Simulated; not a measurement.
# WC (P-6m2): electron–phonon coupling and resistivity

How good a conductor is WC (P-6m2) when only phonons scatter, and how much computing does the answer need?

Main program and level: unnamed code; DFT PBE, scalar-relativistic, plane waves, PAW; PAW set soft_1.

## 1. The structure

The structure is hexagonal, space group P-6m2 (No. 187). Conventional cell: a = 2.907 Å, b = 2.907 Å, c = 2.837 Å, α = 90.00°, β = 90.00°, γ = 120.00°. Nearest to W lie 6 C at 2.20 Å. Nearest to C lie 6 W at 2.20 Å. Farther neighbours are not listed.

## 2. Quick single point

One cheap point first: pressure, gap and cost.

The input, input.yaml:

```yaml
crystal:
  lattice:
    - [2.9065, 0.0, 0.0]
    - [-1.45325, 2.5171028361, 0.0]
    - [0.0, 0.0, 2.8366]
  atoms:
    - { symbol: W, position: [0.0, 0.0, 0.0] }
    - { symbol: C, position: [0.6666666667, 0.3333333333, 0.5] }
kpoints:
  mp_grid: { grid: [9, 9, 6] }
hamiltonian:
  xc: pbe
  pseudopotentials: { kind: paw, paw: { folder: soft_1 } }
scf:
  occupations: { method: gaussian, width: 0.1 }
output:
  forces: true
  stress: true
  eigenvalues: true
```

Started as:

```bash
dft run input.yaml --threads 16 --pin off --max-ram 92160MiB --backend cuda --events-out ev --progress --plain --runs-dir out --max-vram 78GiB
```

Numbers of over 12 decimals in the logs are rounded to 6 here.

What it wrote:

```text
[the first part of the log is left out]
Internal energy: -10637.141730 eV  (E = F + TS)
E sigma→0 (E₀):  -10637.143584 eV
Entropy (-TS):   -0.003708 eV (-1.854 meV/atom)
Fermi energy:    20.471708 eV
--- Per-component energies (eV) ---
  E_band       = -61.005384
  E_kinetic    = 509.470895
  E_local      = -601.369170  (includes V_loc(G=0)·N_el)
  E_nonlocal   = -2.770403
  E_hartree    = 247.014822
  E_xc         = -315.821748
  E_vxc        = -290.862062  (∫ρ·V_xc dr)
  E_paw        = -8677.406649  (= ΣΔE_a)
  E_vpaw       = -169.504579  (= ΣTr[D̂ρ^β])
  E_aug_tail   = 0.000166  (compensation charges beyond the density's cutoff)
  E_ewald      = -1796.259643
  E_smearing   = -0.003708  (= −TS)
  E_closure    = -0.000000  (closes the sum)
  Σ components = -10637.145438   (vs F -10637.145438, Δ=0.00e0)
--- Forces (eV/Å), atoms counted from 1 ---
  atom   1  W     -0.00000000    -0.00000000     0.00000000
  atom   2  C      0.00000000    -0.00000000     0.00000000
  max |Σ_I F_I| component: 1.90e-16 eV/Å
--- Stress (GPa, compression-positive) ---
        6.446855       0.000000      -0.000000
        0.000000       6.446855      -0.000000
       -0.000000      -0.000000       4.688767
  P = ⅓ Tr σ = 5.8608 GPa (58.608 kbar)
--- Band table (eV; the first three rows and the last of 48) ---
  k-point 0: bands = ["-53.5064", "-17.5041", "-17.3882", "-17.3882", "5.9871", "16.1301", "17.1061", "17.1061", "20.5226", "23.6809", "23.6809", "26.0558", "26.0558"]
  k-point 1: bands = ["-53.4962", "-17.6983", "-17.3713", "-17.3713", "6.6467", "15.6500", "17.4036", "17.4036", "20.6833", "22.0600", "22.0600", "26.6605", "26.6605"]
  k-point 2: bands = ["-53.4757", "-18.0705", "-17.3375", "-17.3375", "8.3461", "13.6872", "18.0849", "18.0849", "20.3560", "20.3560", "22.5093", "25.7863", "25.7863"]
  k-point 47: bands = ["-53.4009", "-18.0551", "-17.8857", "-17.8339", "9.4810", "13.2246", "15.0460", "18.8252", "19.8016", "24.8519", "26.8262", "28.0476", "29.5817"]
```

It took 0.8 s on 1 × NVIDIA GB200 with 16 threads of Arm Neoverse V2, shared host; peak memory 1 GiB.

Numbers from this step:

```yaml
pressure: 5.861 GPa
volume_per_atom: 10.38 Å³/atom
metallic_on_mesh: yes
gap_on_the_k_mesh: 0 eV
```

The start is at 5.9 GPa on this mesh and has no gap.

## 3. Relaxing cell and atoms

Lattice constant and positions set the bands and the force constants, so the cell is relaxed first.

Changes to input.yaml since step 2:

```diff
@@ -9,3 +9,3 @@
 kpoints:
-  mp_grid: { grid: [9, 9, 6] }
+  mp_grid: { grid: [12, 12, 10] }
 hamiltonian:
@@ -19 +19,6 @@
   eigenvalues: true
+relax:
+  adjacent_minimum: "off"
+  f_tol: 0.005
+  max_steps: 80
+  cell: { stress_tol: 0.05 }
```

What it wrote:

```text
[...]
Crystal: 2 atoms, lattice volume = 20.752 Å³
Basis set: ecut = 420 eV, 405 PW (Γ), exchange–correlation on 40×40×40 points (8 copies of the dense FFT grid, shifted against one another)
Bands: 13, of which v1, the nominal top of the filled ones, is band 9 counted from 1 (8 counted from 0)
Symmetry: 12 space group operations
[...]
k-points: 114 of 1440 (time reversal used)
[...]
SCF iter   1: F=—  HF=-10638.470127 eV  |F-HF|=—  |Δ(HF+E_count)|=         —  Δρ=1.37e-1  dr2=5.29e0  ethr=3.10e-3  ⟨swp⟩=5.0  Hψ=7133  notcnv=0
[...]
SCF iter   2: F=—  HF=-10637.829609 eV  |F-HF|=—  |Δ(HF+E_count)|=   6.41e-1  Δρ=9.68e-2  dr2=2.71e0  ethr=3.10e-3  ⟨swp⟩=2.0  Hψ=2848  notcnv=0
[...]
SCF iter   6: F=-10637.154655 eV  HF=-10637.154655 eV  |F-HF|=1.88e-8  |Δ(HF+E_count)|=   2.23e-6  Δρ=2.32e-5  dr2=7.04e-8  ethr=5.56e-10  ⟨swp⟩=6.6  Hψ=8259  notcnv=0
SCF 1 converged in 6 iterations: F = -10637.154655 eV  dr2 = 7.04e-8
[...]
relax step   1: F+E_penalty+E_count = -10637.15465532 eV  Δ(F+E_penalty+E_count) = +0.000e0 eV  max|allowed force component| = 8.558e-17 eV/Å  Δτ_max = 0.0000 Å  P = +5.746 GPa  Ω = 20.752 Å³  (6 SCF iters, dr2 threshold 1.00e-7 eV, accepted)
[...]
Crystal: 2 atoms, lattice volume = 21.241 Å³
[...]
iter 1 solved again at ethr=2.82e-5 eV; its pass at ethr=3.10e-3 eV (dr2=5.08e-3 eV) is discarded
[...]
SCF iter   2: F=—  HF=-10637.156314 eV  |F-HF|=—  |Δ(HF+E_count)|=   9.91e-4  Δρ=1.76e-3  dr2=8.13e-4  ethr=2.82e-5  ⟨swp⟩=1.4  Hψ=1596  notcnv=0
[...]
SCF iter   6: F=-10637.156109 eV  HF=-10637.156109 eV  |F-HF|=1.64e-11  |Δ(HF+E_count)|=  2.31e-10  Δρ=6.76e-7  dr2=2.59e-11  ethr=5.99e-12  ⟨swp⟩=1.0  Hψ=4086  notcnv=0
SCF 2 converged in 6 iterations: F = -10637.156109 eV  dr2 = 2.59e-11
relax step   2: F+E_penalty+E_count = -10637.15610885 eV  Δ(F+E_penalty+E_count) = -1.454e-3 eV  max|allowed force component| = 1.110e-16 eV/Å  Δτ_max = 0.0000 Å  P = -3.067 GPa  Ω = 21.241 Å³  energy of the carried Pulay correction = -7.005e-4 eV  (6 SCF iters, dr2 threshold 2.00e-7 eV, accepted)
[...]
Crystal: 2 atoms, lattice volume = 21.068 Å³
[...]
SCF iter   6: F=-10637.159501 eV  HF=-10637.159501 eV  |F-HF|=1.82e-12  |Δ(HF+E_count)|=  3.64e-11  Δρ=1.27e-7  dr2=3.28e-12  ethr=1.00e-12  ⟨swp⟩=1.0  Hψ=4062  notcnv=0
SCF 3 converged in 6 iterations: F = -10637.159501 eV  dr2 = 3.28e-12
relax step   3: F+E_penalty+E_count = -10637.15950132 eV  Δ(F+E_penalty+E_count) = -3.392e-3 eV  max|allowed force component| = 6.476e-17 eV/Å  Δτ_max = 0.0000 Å  P = -0.298 GPa  Ω = 21.068 Å³  energy of the carried Pulay correction = -4.597e-4 eV  (6 SCF iters, dr2 threshold 2.00e-7 eV, accepted)
[...]
relax step   4: F+E_penalty+E_count = -10637.15957514 eV  Δ(F+E_penalty+E_count) = -7.382e-5 eV  max|allowed force component| = 1.943e-16 eV/Å  Δτ_max = 0.0000 Å  P = +0.002 GPa  Ω = 21.055 Å³  energy of the carried Pulay correction = -4.387e-4 eV  (6 SCF iters, dr2 threshold 2.00e-7 eV, accepted)
[...]
SCF iter   1: F=—  HF=-10637.160031 eV  |F-HF|=—  |Δ(HF+E_count)|=         —  Δρ=6.89e-5  dr2=9.84e-8  ethr=1.63e-8  ⟨swp⟩=3.5  Hψ=11862  notcnv=0
[...]
SCF iter   2: F=—  HF=-10637.160042 eV  |F-HF|=—  |Δ(HF+E_count)|=   1.16e-5  Δρ=3.41e-5  dr2=2.09e-8  ethr=5.46e-10  ⟨swp⟩=2.4  Hψ=2133  notcnv=0
[...]
SCF iter   8: F=-10637.160043 eV  HF=-10637.160043 eV  |F-HF|=0.00e0  |Δ(HF+E_count)|=  1.82e-12  Δρ=4.01e-10  dr2=1.94e-17  ethr=1.00e-12  ⟨swp⟩=2.0  Hψ=3988  notcnv=0
SCF 5 converged in 8 iterations: F = -10637.160043 eV  dr2 = 1.94e-17
relax step   5: F+E_penalty+E_count = -10637.16004273 eV  Δ(F+E_penalty+E_count) = -4.676e-4 eV  max|allowed force component| = 1.850e-16 eV/Å  Δτ_max = 0.0000 Å  P = +0.023 GPa  Ω = 21.055 Å³  stress off target by 2.47e-2 GPa  SCF on the basis re-selected at this cell (its energy is not comparable with the rows above)  (8 SCF iters)
basis re-selected at this cell: Δ(F+E_penalty+E_count) = -4.676e-4 eV, ΔP = +0.021 GPa vs the last step (what re-selecting the basis moved, of the pressure what is left beyond the Pulay correction that the steps carried, after the strain that the cell walked since its last selection, with what the two solves' SCF thresholds leave and, on support functions, any second-order correction that the steps lacked; it is no m [...]
SCF converged after 8 iterations
Free energy (F): -10637.160043 eV
[...]
Internal energy: -10637.158924 eV  (E = F + TS)
E sigma→0 (E₀):  -10637.159483 eV
Entropy (-TS):   -0.001119 eV (-0.560 meV/atom)
Fermi energy:    20.173827 eV
[...]
--- Stress (GPa, compression-positive) ---
        0.024734       0.000000      -0.000000
        0.000000       0.024734      -0.000000
       -0.000000      -0.000000       0.020816
  P = ⅓ Tr σ = 0.0234 GPa (0.234 kbar)
--- Band table (eV; the first three rows and the last of 114) ---
  k-point 0: bands = [... 5 lower, 15.8748, 16.8163, 16.8163, 20.1996, 23.2760, 23.2760, 25.6436, 25.6436]
  k-point 1: bands = [... 5 lower, 15.7369, 16.9253, 16.9253, 20.1821, 22.5214, 22.5214, 26.0553, 26.0553]
  k-point 2: bands = [... 5 lower, 15.0979, 17.2295, 17.2295, 20.5663, 21.2846, 21.2846, 26.1935, 26.1935]
  k-point 113: bands = [... 5 lower, 13.0096, 14.7608, 18.4896, 19.4683, 24.4241, 26.3276, 27.5555, 29.0897]
--- Relaxed structure (4 steps of the walk, 4 accepted, 1 SCFs on fresh bases) ---
  F+E_penalty+E_count = -10637.16004273 eV   max|allowed force component| = 1.850e-16 eV/Å   (the final SCF, on the basis selected at the relaxed cell)
  cell:  # Å, volume = 21.0546 Å³
    - [2.921876, 1.7070329759590322e-18, 0]
    - [-1.460938, 2.530418, 0]
    - [0, 0, 2.847694]
  atoms:
    - { symbol: W, position: [-3.700743415524894e-17, 0, 0] }
    - { symbol: C, position: [0.666667, 0.333333, 0.5] }
```

Run time: 2.9 s. Hardware: 1 × NVIDIA GB200 with 16 threads; peak memory 1 GiB; 9.6 s of CPU time.

Step by step:

| step | energy less that of the first step (eV) | largest force component (eV/Å) | pressure (GPa) | volume (Å³) |
| --- | --- | --- | --- | --- |
| 1 | 0.0000 | 0.0000 | 5.75 | 20.75 |
| 2 | -0.0015 | 0.0000 | -3.07 | 21.24 |
| 3 | -0.0048 | 0.0000 | -0.30 | 21.07 |
| 4 | -0.0049 | 0.0000 | 0.00 | 21.05 |
| 5* | -0.0054 | 0.0000 | 0.02 | 21.05 |

Relaxation steps marked * repeat the geometry before them on a plane-wave basis chosen anew for their cell, so energy and pressure can jump there.

Forces are held to the 12 operations that the run works with; a distortion that breaks them can't arise in this run.

| conventional cell, symmetrised | before | after | change |
| --- | --- | --- | --- |
| a (Å) | 2.907 | 2.922 | +0.5 % |
| b (Å) | 2.907 | 2.922 | +0.5 % |
| c (Å) | 2.837 | 2.848 | +0.4 % |
| volume (Å³/atom) | 10.38 | 10.53 | +1.5 % |

The relaxed structure:

```
W C
1.0
     2.92188    0.00000    0.00000
    -1.46094    2.53042    0.00000
     0.00000    0.00000    2.84769
W C
1 1
Direct
  0.00000 0.00000 0.00000
  0.66667 0.33333 0.50000
```

Numbers from this step:

* pressure: 0.02343 GPa
* volume per atom: 10.53 Å³/atom

The largest force is now zero by symmetry and the largest stress component 0.025 GPa.

## 4. Tight relaxation

No force is left; the cell is relaxed once more with another smearing and tight thresholds.

input.yaml, the sections that differ from step 3:

```yaml
crystal:
  lattice:
    - [2.9218755861, 0.0, 0.0]
    - [-1.4609377931, 2.5304184843, 0.0]
    - [0.0, 0.0, 2.8476936388]
  atoms:
    - { symbol: W, position: [0.0, 0.0, 0.0] }
    - { symbol: C, position: [0.6666666667, 0.3333333333, 0.5] }
scf:
  occupations: { method: methfessel_paxton, width: 0.2 }
relax:
  adjacent_minimum: "off"
  f_tol: 0.001
  max_steps: 60
  cell: { stress_tol: 0.01 }
# kpoints, hamiltonian, output: as in step 3
```

What it wrote:

```text
[the first part of the log is left out]
  E_hartree    = 249.757744
  E_xc         = -315.400415
  E_vxc        = -290.310624  (∫ρ·V_xc dr)
  E_paw        = -8677.275957  (= ΣΔE_a)
  E_vpaw       = -169.333642  (= ΣTr[D̂ρ^β])
  E_aug_tail   = 0.000168  (compensation charges beyond the density's cutoff)
  E_ewald      = -1787.553721
  E_smearing   = 0.000910  (= −TS)
  E_closure    = 0.000000  (closes the sum)
  Σ components = -10637.159362   (vs F -10637.159362, Δ=0.00e0)
[...]
--- Stress (GPa, compression-positive) ---
        0.000643       0.000000       0.000000
        0.000000       0.000643       0.000000
        0.000000       0.000000       0.000042
  P = ⅓ Tr σ = 0.0004 GPa (0.004 kbar)
--- Band table (eV; the first three rows and the last of 114) ---
[...]
--- Relaxed structure (3 steps of the walk, 2 accepted, 1 SCFs on fresh bases) ---
[...]
cell:  # Å, volume = 21.0558 Å³
    - [2.921877, 2.886753422380127e-11, 0.0]
    - [-1.460939, 2.530420, 0.0]
    - [0.0, 0.0, 2.847847]
  atoms:
    - { symbol: W, position: [-3.700743415524894e-17, 0, 0.0] }
    - { symbol: C, position: [0.666667, 0.333333, 0.500000] }
```

Elapsed: 2.4 s, on 1 × NVIDIA GB200 with 16 threads; peak memory 1 GiB.

Little changed from the start: no atom moved by 0.005 Å and no cell edge by 0.1 %.

Numbers from this step:

```yaml
pressure: 4.43e-4 GPa
```

The largest force is now zero by symmetry and the largest stress component 6.4e-4 GPa, small enough for phonons.

(Part 1 of 3 ends here.)

[Logs are printed without paths, hosts, clocks, repeated set-up lines and the standing remarks that a program may print on its own settings, such as how far it seeks lower states.]

[Hosts, paths, dates, database ids (printed as entryN), source tags and the programs' standing remarks are cut or masked in the printed files.]
